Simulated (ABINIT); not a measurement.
# AlH3 (Pm-3m): from the cell to the phonon bands, part 6 of 7

How does AlH3 (Pm-3m) vibrate, and is this structure a minimum?

ABINIT 10.8.3; DFT LDA, scalar-relativistic, plane waves, PseudoDojo stringent norm-conserving pseudopotentials.

So far. Step 8 (Zone-centre analysis): The rule moves no optical mode by more than 0.1 cm⁻¹. Step 11 (Linear response at Γ): The acoustic modes at Γ come out as far as 0.5 cm⁻¹ from zero, where they should vanish, a small numerical error. The relaxed cell has a = 3.387 Å (conventional setting).

The structure was built from a prototype and need not be the compound's stable phase.

## Step 12: Phonons on a q mesh

Linear response treats each wavevector in the unit cell, with no supercell; the 4×4×4 mesh fixes the range of the force constants to be had.

dfpt_q.abi reads:

```
ndtset 9

# wavevectors
qpt1 0.25 0.0 0.0
qpt2 0.5 0.0 0.0
qpt3 0.25 0.25 0.0
qpt4 0.5 0.25 0.0
qpt5 0.5 0.5 0.0
qpt6 0.25 0.25 0.25
qpt7 0.5 0.25 0.25
qpt8 0.5 0.5 0.25
qpt9 0.5 0.5 0.5

# displacements
getwfk_filepath "gso_WFK"
getwfq_filepath "gso_WFK"
kptopt 3
nqpt 1
rfphon 1
rfatpol 1 4
rfdir 1 1 1
tolvrs 1.0d-10
prtwf 0

# basis, mesh and filling
ecut 31.0
ngkpt 4 4 4
nshiftk 1
shiftk 0.0 0.0 0.0
istwfk *1
occopt 3
tsmear 0.01
nband 8
nstep 100
diemac 1000000.0
prtebands 0
prtgsr 0
useylm 1

# cell and atoms
acell 6.400742674 6.400742674 6.400742674
rprim 
    1.0 0.0 0.0
    0.0 1.0 0.0
    0.0 0.0 1.0
ntypat 2
znucl 13 1
natom 4
typat 1 2 2 2
xred 
    0.0 0.0 0.0
    0.5 0.0 0.0
    0.0 0.5 0.0
    0.0 0.0 0.5
pp_dirpath "./pseudo"
pseudos "Al.upf, H.upf"
```

Command:

```
$ OMP_NUM_THREADS=1 mpirun -n 2 abinit dfpt_q.abi > dfpt_q.log
```

Numbers of over 12 decimals in the logs are rounded to 6 here.

dfpt_q.abo, the main output file:

```text
[banners, grids, parts of the stress and lines that vanish by symmetry left out]
- input  file    -> dfpt_q.abi
- output file    -> dfpt_q.abo
- root for input  files -> dfpt_qi
[...]
DATASET    1 : space group Pm -3 m (#221); Bravais cP (primitive cubic)
[...]
nfft =       46656          nkpt =          64
[...]
DATASET    2 : space group Pm -3 m (#221); Bravais cP (primitive cubic)
[...]
nfft =       46656          nkpt =          64
[...]
DATASET    3 : space group Pm -3 m (#221); Bravais cP (primitive cubic)
[...]
nfft =       46656          nkpt =          64
[...]
DATASET    4 : space group Pm -3 m (#221); Bravais cP (primitive cubic)
[...]
nfft =       46656          nkpt =          64
[...]
DATASET    8 : space group Pm -3 m (#221); Bravais cP (primitive cubic)
[...]
nfft =       46656          nkpt =          64
[...]
DATASET    9 : space group Pm -3 m (#221); Bravais cP (primitive cubic)
[...]
nfft =       46656          nkpt =          64
[...]
== DATASET  1 ==================================================================
[...]
cutoff_energies: {ecut:  31.0, pawecutdg:  -1.0, }
[...]
Perturbation : displacement of atom   1   along direction   1
[...]
-ETOT  1   10.352085822180     -3.607E+01 3.296E-01 1.668E+05
 ETOT  2   7.911535     -2.441E+00 1.625E-02 6.725E+04
 ETOT  3   6.942448     -9.691E-01 1.900E-03 2.124E+04
 ETOT  4   6.518454     -4.240E-01 2.408E-03 6.468E+02
 ETOT  5   6.505191     -1.326E-02 4.124E-04 2.220E+00
[...]
At SCF step   12       vres2   =  1.16E-12 < tolvrs=  1.00E-10 =>converged.
[...]
Perturbation : displacement of atom   1   along direction   2
[...]
-ETOT  1   4.123543     -2.324E+01 3.885E-01 5.873E+02
[...]
At SCF step   11       vres2   =  6.93E-12 < tolvrs=  1.00E-10 =>converged.
[...]
Perturbation : displacement of atom   2   along direction   1
[...]
-ETOT  1   11.362972268833     -4.516E+01 2.588E-01 1.634E+05
[...]
At SCF step   12       vres2   =  5.89E-12 < tolvrs=  1.00E-10 =>converged.
[...]
Perturbation : displacement of atom   2   along direction   2
[...]
-ETOT  1  0.663789     -4.385E+01 3.021E-01 5.882E+02
[...]
At SCF step    8       vres2   =  5.21E-11 < tolvrs=  1.00E-10 =>converged.
[...]
Perturbation : displacement of atom   3   along direction   1
[...]
-ETOT  1   1.428957     -4.520E+01 1.369E-01 2.691E+04
[...]
Perturbation : displacement of atom   3   along direction   2
[...]
-ETOT  1   6.641230     -4.776E+01 3.871E-01 3.227E+03
[...]
Perturbation : displacement of atom   3   along direction   3
[...]
-ETOT  1  0.642214     -4.387E+01 1.514E-01 5.646E+02
[...]
Phonon wavevector (reduced coordinates) :  0.25000  0.00000  0.00000
 Phonon energies in Hartree :
[...]
Phonon frequencies in cm-1    :
-  1.009346E+02  1.009346E+02  2.500444E+02  5.019838E+02  5.019838E+02
-  5.658522E+02  5.658522E+02  5.735483E+02  7.083052E+02  1.915226E+03
-  1.915226E+03  2.003754E+03
[...]
== DATASET  2 ==================================================================
[...]
cutoff_energies: {ecut:  31.0, pawecutdg:  -1.0, }
[...]
Perturbation : displacement of atom   1   along direction   1
[...]
-ETOT  1   7.010275     -4.032E+01 3.458E-01 1.230E+03
[...]
Perturbation : displacement of atom   1   along direction   2
[...]
-ETOT  1   4.158116     -2.274E+01 3.274E-01 4.987E+02
[...]
Perturbation : displacement of atom   2   along direction   1
[...]
-ETOT  1   11.104794550571     -4.552E+01 2.219E-01 4.809E+04
[...]
Perturbation : displacement of atom   2   along direction   2
[...]
-ETOT  1  0.670921     -4.379E+01 3.298E-01 5.591E+02
[...]
Perturbation : displacement of atom   3   along direction   1
[...]
-ETOT  1   1.324976     -4.541E+01 1.870E-01 7.422E+03
[...]
Perturbation : displacement of atom   3   along direction   2
[...]
-ETOT  1   6.678249     -4.767E+01 3.621E-01 3.075E+03
[...]
Perturbation : displacement of atom   3   along direction   3
[...]
-ETOT  1  0.641207     -4.382E+01 1.317E-01 5.146E+02
[...]
Phonon wavevector (reduced coordinates) :  0.50000  0.00000  0.00000
 Phonon energies in Hartree :
[...]
Phonon frequencies in cm-1    :
-  1.370424E+02  1.370424E+02  3.579723E+02  5.218429E+02  5.218429E+02
-  5.747063E+02  5.747063E+02  5.896523E+02  7.431315E+02  1.916878E+03
-  1.916878E+03  2.028296E+03
[...]
== DATASET  3 ==================================================================
[...]
cutoff_energies: {ecut:  31.0, pawecutdg:  -1.0, }
[...]
Phonon wavevector (reduced coordinates) :  0.50000  0.25000  0.25000
 Phonon energies in Hartree :
[...]
Phonon frequencies in cm-1    :
-  1.890601E+02  2.354337E+02  2.455390E+02  3.209973E+02  3.919477E+02
-  4.684031E+02  7.188131E+02  7.468499E+02  7.834942E+02  1.751744E+03
-  1.816309E+03  2.128780E+03
[...]
== DATASET  8 ==================================================================
[...]
cutoff_energies: {ecut:  31.0, pawecutdg:  -1.0, }
[...]
Perturbation : displacement of atom   1   along direction   1
[...]
-ETOT  1   7.515620     -2.804E+01 3.389E-01 3.928E+02
[...]
Perturbation : displacement of atom   1   along direction   3
[...]
-ETOT  1   5.740278     -2.430E+01 3.261E-01 5.473E+02
[...]
Perturbation : displacement of atom   2   along direction   1
[...]
-ETOT  1   7.400709     -4.791E+01 2.486E-01 9.107E+03
[...]
Perturbation : displacement of atom   2   along direction   2
[...]
-ETOT  1  0.635784     -4.479E+01 2.970E-01 1.305E+03
[...]
Perturbation : displacement of atom   2   along direction   3
[...]
-ETOT  1  0.663504     -4.414E+01 3.050E-01 7.568E+02
[...]
Perturbation : displacement of atom   4   along direction   1
[...]
-ETOT  1  0.839955     -4.458E+01 1.275E-01 1.915E+03
[...]
Perturbation : displacement of atom   4   along direction   3
[...]
-ETOT  1   6.844752     -4.785E+01 4.109E-01 4.449E+03
[...]
Phonon wavevector (reduced coordinates) :  0.50000  0.50000  0.25000
 Phonon energies in Hartree :
[...]
Phonon frequencies in cm-1    :
- -3.502013E+02  2.137982E+02  2.137982E+02  3.226718E+02  4.498912E+02
-  4.498912E+02  7.640999E+02  7.640999E+02  8.022163E+02  1.653997E+03
-  1.797090E+03  2.144646E+03
[...]
== DATASET  9 ==================================================================
[...]
cutoff_energies: {ecut:  31.0, pawecutdg:  -1.0, }
[...]
Perturbation : displacement of atom   1   along direction   1
[...]
-ETOT  1   7.841434     -2.587E+01 4.234E-01 3.805E+02
[...]
Perturbation : displacement of atom   2   along direction   1
[...]
-ETOT  1   6.935720     -4.817E+01 2.440E-01 6.117E+03
[...]
At SCF step    8       vres2   =  1.37E-11 < tolvrs=  1.00E-10 =>converged.
[...]
Perturbation : displacement of atom   2   along direction   2
[...]
-ETOT  1  0.617611     -4.460E+01 3.115E-01 1.074E+03
[...]
ETOT  7  0.403704     -2.722E-11 4.237E-12 1.178E-09
 ETOT  8  0.403704     -1.364E-12 1.216E-14 6.419E-12
 At SCF step    8       vres2   =  6.42E-12 < tolvrs=  1.00E-10 =>converged.
[...]
Phonon wavevector (reduced coordinates) :  0.50000  0.50000  0.50000
 Phonon energies in Hartree :
[...]
Phonon frequencies in cm-1    :
- -3.497432E+02 -3.497432E+02 -3.497432E+02  4.309401E+02  4.309401E+02
-  4.309401E+02  7.993637E+02  7.993637E+02  7.993637E+02  1.678287E+03
-  1.678287E+03  2.160997E+03
[...]
fcart6     0.0000000000E+00  0.0000000000E+00  0.0000000000E+00
   
================================================================================
```

Wall time 14 min (2 MPI ranks of Intel Xeon at 2.70GHz, shared host).

This step gave:

| Quantity | Value |
| --- | --- |
| lowest mode on the q mesh (acoustic ones at the zone centre apart) | -350.2 cm⁻¹ |

Frequencies (cm⁻¹) before the sum rule at the irreducible wavevectors but Γ, which is solved apart; negative means imaginary. Frequencies by wavevector:

| q (fractions) | star | mode 1 | mode 2 | mode 3 | mode 4 | mode 10 | mode 11 | mode 12 |
| --- | --- | --- | --- | --- | --- | --- | --- | --- |
| 0.25 0 0 | 6 | 100.9 | 100.9 | 250 | 502 | 1915 | 1915 | 2004 |
| 0.5 0 0 | 3 | 137 | 137 | 358 | 521.8 | 1917 | 1917 | 2028 |
| 0.25 0.25 0 | 12 | 136.6 | 215.2 | 282.4 | 384.2 | 1819 | 1915 | 2073 |
| 0.5 0.25 0 | 12 | 159.9 | 222 | 288.5 | 394.3 | 1773 | 1917 | 2090 |
| 0.5 0.5 0 | 3 | -350.1 | 176.8 | 380.9 | 380.9 | 1626 | 1919 | 2108 |
| 0.25 0.25 0.25 | 8 | 219.9 | 219.9 | 319.6 | 329.2 | 1817 | 1817 | 2114 |
| 0.5 0.25 0.25 | 12 | 189.1 | 235.4 | 245.5 | 321 | 1752 | 1816 | 2129 |
| 0.5 0.5 0.25 | 6 | -350.2 | 213.8 | 213.8 | 322.7 | 1654 | 1797 | 2145 |
| 0.5 0.5 0.5 | 1 | -349.7 | -349.7 | -349.7 | 430.9 | 1678 | 1678 | 2161 |

## Step 13: Interpolated phonon bands

anaddb transforms the dynamical matrices to force constants and back along the path; points of the mesh come back as solved, but for the sum rule and, in polar crystals, the LO-TO term at Γ; the rest is interpolation.

anaddb.abi reads:

```
ddb_filepath "all_DDB"
output_file "anaddb.abo"
outdata_prefix "anaddb"
ifcflag 1
ngqpt 4 4 4
nqshft 1
q1shft 0.0 0.0 0.0
asr 1
chneut 0
dipdip 0
dipquad 0
quadquad 0
enunit 0
eivec 0
nph1l 62
qph1l 
    0.0 0.0 0.0 1.0
    0.0 0.05 0.0 1.0
    0.0 0.1 0.0 1.0
    0.0 0.15 0.0 1.0
    0.0 0.2 0.0 1.0
    0.0 0.25 0.0 1.0
    0.0 0.3 0.0 1.0
    0.0 0.35 0.0 1.0
    0.0 0.4 0.0 1.0
    0.0 0.45 0.0 1.0
    0.0 0.5 0.0 1.0
    0.05 0.5 0.0 1.0
    0.1 0.5 0.0 1.0
    0.15 0.5 0.0 1.0
    0.2 0.5 0.0 1.0
    0.25 0.5 0.0 1.0
    0.3 0.5 0.0 1.0
    0.35 0.5 0.0 1.0
    0.4 0.5 0.0 1.0
    0.45 0.5 0.0 1.0
    0.5 0.5 0.0 1.0
    0.45 0.45 0.0 1.0
    0.4 0.4 0.0 1.0
    0.35 0.35 0.0 1.0
    0.3 0.3 0.0 1.0
    0.25 0.25 0.0 1.0
    0.2 0.2 0.0 1.0
    0.15 0.15 0.0 1.0
    0.1 0.1 0.0 1.0
    0.05 0.05 0.0 1.0
    0.0 0.0 0.0 1.0
    0.05 0.05 0.05 1.0
    0.1 0.1 0.1 1.0
    0.15 0.15 0.15 1.0
    0.2 0.2 0.2 1.0
    0.25 0.25 0.25 1.0
    0.3 0.3 0.3 1.0
    0.35 0.35 0.35 1.0
    0.4 0.4 0.4 1.0
    0.45 0.45 0.45 1.0
    0.5 0.5 0.5 1.0
    0.45 0.5 0.45 1.0
    0.4 0.5 0.4 1.0
    0.35 0.5 0.35 1.0
    0.3 0.5 0.3 1.0
    0.25 0.5 0.25 1.0
    0.2 0.5 0.2 1.0
    0.15 0.5 0.15 1.0
    0.1 0.5 0.1 1.0
    0.05 0.5 0.05 1.0
    0.0 0.5 0.0 1.0
    0.5 0.5 0.5 1.0
    0.5 0.5 0.45 1.0
    0.5 0.5 0.4 1.0
    0.5 0.5 0.35 1.0
    0.5 0.5 0.3 1.0
    0.5 0.5 0.25 1.0
    0.5 0.5 0.2 1.0
    0.5 0.5 0.15 1.0
    0.5 0.5 0.1 1.0
    0.5 0.5 0.05 1.0
    0.5 0.5 0.0 1.0
```

mrgddb.in reads:

```
all_DDB
merged
10
dfpt_gammao_DDB
dfpt_qo_DS1_DDB
dfpt_qo_DS2_DDB
dfpt_qo_DS3_DDB
dfpt_qo_DS4_DDB
dfpt_qo_DS5_DDB
dfpt_qo_DS6_DDB
dfpt_qo_DS7_DDB
dfpt_qo_DS8_DDB
dfpt_qo_DS9_DDB
```

Command:

```
$ mrgddb < mrgddb.in > mrgddb.log
$ OMP_NUM_THREADS=1 anaddb anaddb.abi > anaddb.log
```

anaddb.abo, the main output file:

```text
[banners, grids, parts of the stress and lines that vanish by symmetry left out]
-outvars_anaddb: echo values of input variables ----------------------

 Flags :
[...]
Phonon wavevector (reduced coordinates) :  0.00000  0.00000  0.00000
 Phonon energies in Hartree :
[...]
Phonon frequencies in cm-1    :
-  0.000000E+00  0.000000E+00  0.000000E+00  4.777874E+02  4.777874E+02
-  4.777874E+02  5.535091E+02  5.535091E+02  5.535091E+02  1.914332E+03
-  1.914332E+03  1.914332E+03
[...]
Phonon wavevector (reduced coordinates) :  0.00000  0.05000  0.00000
 Phonon energies in Hartree :
[...]
Phonon frequencies in cm-1    :
-  2.342023E+01  2.342023E+01  5.662179E+01  4.791369E+02  4.791369E+02
-  4.980974E+02  5.541360E+02  5.541360E+02  5.545877E+02  1.914359E+03
-  1.914359E+03  1.919947E+03
[...]
Phonon wavevector (reduced coordinates) :  0.00000  0.10000  0.00000
 Phonon energies in Hartree :
[...]
Phonon frequencies in cm-1    :
-  4.590489E+01  4.590489E+01  1.112442E+02  4.829441E+02  4.829441E+02
-  5.491270E+02  5.559542E+02  5.559542E+02  5.576593E+02  1.914447E+03
-  1.914447E+03  1.935590E+03
[...]
Phonon wavevector (reduced coordinates) :  0.00000  0.15000  0.00000
 Phonon energies in Hartree :
[...]
Phonon frequencies in cm-1    :
-  6.666104E+01  6.666104E+01  1.622733E+02  4.885680E+02  4.885680E+02
-  5.587654E+02  5.587654E+02  5.622723E+02  6.108936E+02  1.914613E+03
-  1.914613E+03  1.957911E+03
[...]
Phonon wavevector (reduced coordinates) :  0.00000  0.20000  0.00000
 Phonon energies in Hartree :
[...]
Phonon frequencies in cm-1    :
-  8.511946E+01  8.511946E+01  2.087107E+02  4.951787E+02  4.951787E+02
-  5.622224E+02  5.622224E+02  5.677951E+02  6.668783E+02  1.914873E+03
-  1.914873E+03  1.982220E+03
[...]
Phonon wavevector (reduced coordinates) :  0.00000  0.25000  0.00000
 Phonon energies in Hartree :
[...]
Phonon frequencies in cm-1    :
-  1.009355E+02  1.009355E+02  2.500448E+02  5.019856E+02  5.019856E+02
-  5.658538E+02  5.658538E+02  5.735499E+02  7.083064E+02  1.915227E+03
-  1.915227E+03  2.003756E+03
  Phonon wavevector (reduced coordinates) :  0.00000  0.30000  0.00000
 Phonon energies in Hartree :
[...]
Phonon frequencies in cm-1    :
-  1.139364E+02  1.139364E+02  2.859191E+02  5.083693E+02  5.083693E+02
-  5.691609E+02  5.691609E+02  5.789298E+02  7.331461E+02  1.915655E+03
-  1.915655E+03  2.019105E+03
  Phonon wavevector (reduced coordinates) :  0.00000  0.35000  0.00000
 Phonon energies in Hartree :
[...]
Phonon frequencies in cm-1    :
[...]
-  1.916103E+03  2.027210E+03
  Phonon wavevector (reduced coordinates) :  0.00000  0.40000  0.00000
 Phonon energies in Hartree :
[...]
Phonon frequencies in cm-1    :
[...]
-  1.916503E+03  2.029484E+03
  Phonon wavevector (reduced coordinates) :  0.00000  0.45000  0.00000
 Phonon energies in Hartree :
[...]
Phonon frequencies in cm-1    :
[...]
-  1.916780E+03  2.028889E+03
  Phonon wavevector (reduced coordinates) :  0.00000  0.50000  0.00000
 Phonon energies in Hartree :
[...]
Phonon frequencies in cm-1    :
[...]
-  1.916879E+03  2.028297E+03
  Phonon wavevector (reduced coordinates) :  0.05000  0.50000  0.00000
 Phonon energies in Hartree :
[...]
Phonon frequencies in cm-1    :
[...]
-  1.916820E+03  2.034104E+03
  Phonon wavevector (reduced coordinates) :  0.10000  0.50000  0.00000
 Phonon energies in Hartree :
[...]
Phonon frequencies in cm-1    :
[...]
-  1.916678E+03  2.047670E+03
  Phonon wavevector (reduced coordinates) :  0.15000  0.50000  0.00000
 Phonon energies in Hartree :
[...]
Phonon frequencies in cm-1    :
[...]
-  1.916547E+03  2.063367E+03
[...]
-  1.850762E+03  2.087557E+03
  Phonon wavevector (reduced coordinates) :  0.25000  0.25000  0.25000
 Phonon energies in Hartree :
[...]
Phonon frequencies in cm-1    :
[...]
-  4.065307E+02  7.053137E+02  7.053137E+02  7.635425E+02  1.816634E+03
-  1.816634E+03  2.113992E+03
  Phonon wavevector (reduced coordinates) :  0.30000  0.30000  0.30000
 Phonon energies in Hartree :
[...]
Phonon frequencies in cm-1    :
-  1.858424E+02  1.858424E+02  2.080011E+02  3.596153E+02  3.941886E+02
-  3.941886E+02  7.392717E+02  7.392717E+02  7.780345E+02  1.778660E+03
-  1.778660E+03  2.131874E+03
  Phonon wavevector (reduced coordinates) :  0.35000  0.35000  0.35000
 Phonon energies in Hartree :
[...]
Phonon frequencies in cm-1    :
- -1.387063E+02 -7.187347E+01 -7.187347E+01  3.900735E+02  4.026318E+02
-  4.026318E+02  7.661952E+02  7.661952E+02  7.893461E+02  1.740210E+03
-  1.740210E+03  2.145020E+03
  Phonon wavevector (reduced coordinates) :  0.40000  0.40000  0.40000
 Phonon energies in Hartree :
[...]
Phonon frequencies in cm-1    :
- -2.693968E+02 -2.408836E+02 -2.408836E+02  4.121628E+02  4.165852E+02
[...]
-  1.707319E+03  2.154124E+03
  Phonon wavevector (reduced coordinates) :  0.45000  0.45000  0.45000
 Phonon energies in Hartree :
[...]
Phonon frequencies in cm-1    :
[...]
-  1.685712E+03  2.159330E+03
  Phonon wavevector (reduced coordinates) :  0.50000  0.50000  0.50000
 Phonon energies in Hartree :
[...]
Phonon frequencies in cm-1    :
[...]
Phonon wavevector (reduced coordinates) :  0.50000  0.50000  0.05000
 Phonon energies in Hartree :
[...]
Phonon frequencies in cm-1    :
[...]
-  1.912197E+03  2.111125E+03
  Phonon wavevector (reduced coordinates) :  0.50000  0.50000  0.00000
 Phonon energies in Hartree :
[...]
Phonon frequencies in cm-1    :
- -3.501412E+02  1.767558E+02  3.808632E+02  3.808632E+02  5.949097E+02
-  5.949097E+02  6.639730E+02  6.639730E+02  8.045289E+02  1.625642E+03
-  1.918812E+03  2.108332E+03
-
```

The job ended after 0.92 s (1 thread).

Read from the output:

```yaml
lowest_frequency_on_the_path: -350.2 cm⁻¹
```

Anaddb. Phonon branches along the path, in cm⁻¹:

| point | branch 1 | branch 2 | branch 3 | branch 4 | branch 9 | branch 10 | branch 11 | branch 12 |
| --- | --- | --- | --- | --- | --- | --- | --- | --- |
| Γ | 0 | 0 | 0 | 478 | 554 | 1914 | 1914 | 1914 |
| halfway | 101 | 101 | 250 | 502 | 708 | 1915 | 1915 | 2004 |
| X | 137 | 137 | 358 | 522 | 743 | 1917 | 1917 | 2028 |
| halfway | 160 | 222 | 288 | 394 | 776 | 1773 | 1917 | 2090 |
| M | -350 | 177 | 381 | 381 | 804 | 1626 | 1919 | 2108 |
| halfway | 137 | 215 | 282 | 384 | 751 | 1819 | 1915 | 2073 |
| Γ | 0 | 0 | 0 | 478 | 554 | 1914 | 1914 | 1914 |
| halfway | 220 | 220 | 320 | 329 | 764 | 1817 | 1817 | 2114 |
| R | -350 | -350 | -350 | 431 | 799 | 1678 | 1678 | 2161 |
| halfway | 189 | 235 | 246 | 321 | 784 | 1752 | 1816 | 2129 |
| X | 137 | 137 | 358 | 522 | 743 | 1917 | 1917 | 2028 |
| jump to R | -350 | -350 | -350 | 431 | 799 | 1678 | 1678 | 2161 |
| halfway | -350 | 214 | 214 | 323 | 802 | 1654 | 1797 | 2145 |
| M | -350 | 177 | 381 | 381 | 804 | 1626 | 1919 | 2108 |

The path dips to 350i cm⁻¹.

(Part 6 of 7 ends here.)

[Host names and launcher messages were left out of these logs when they were recorded.]

[Logs are printed without paths, hosts, clocks, repeated set-up lines and the standing remarks that a program may print on its own settings, such as how far it seeks lower states.]

[Hosts, paths, dates, database ids (printed as entryN), source tags and the programs' standing remarks are cut or masked in the printed files.]
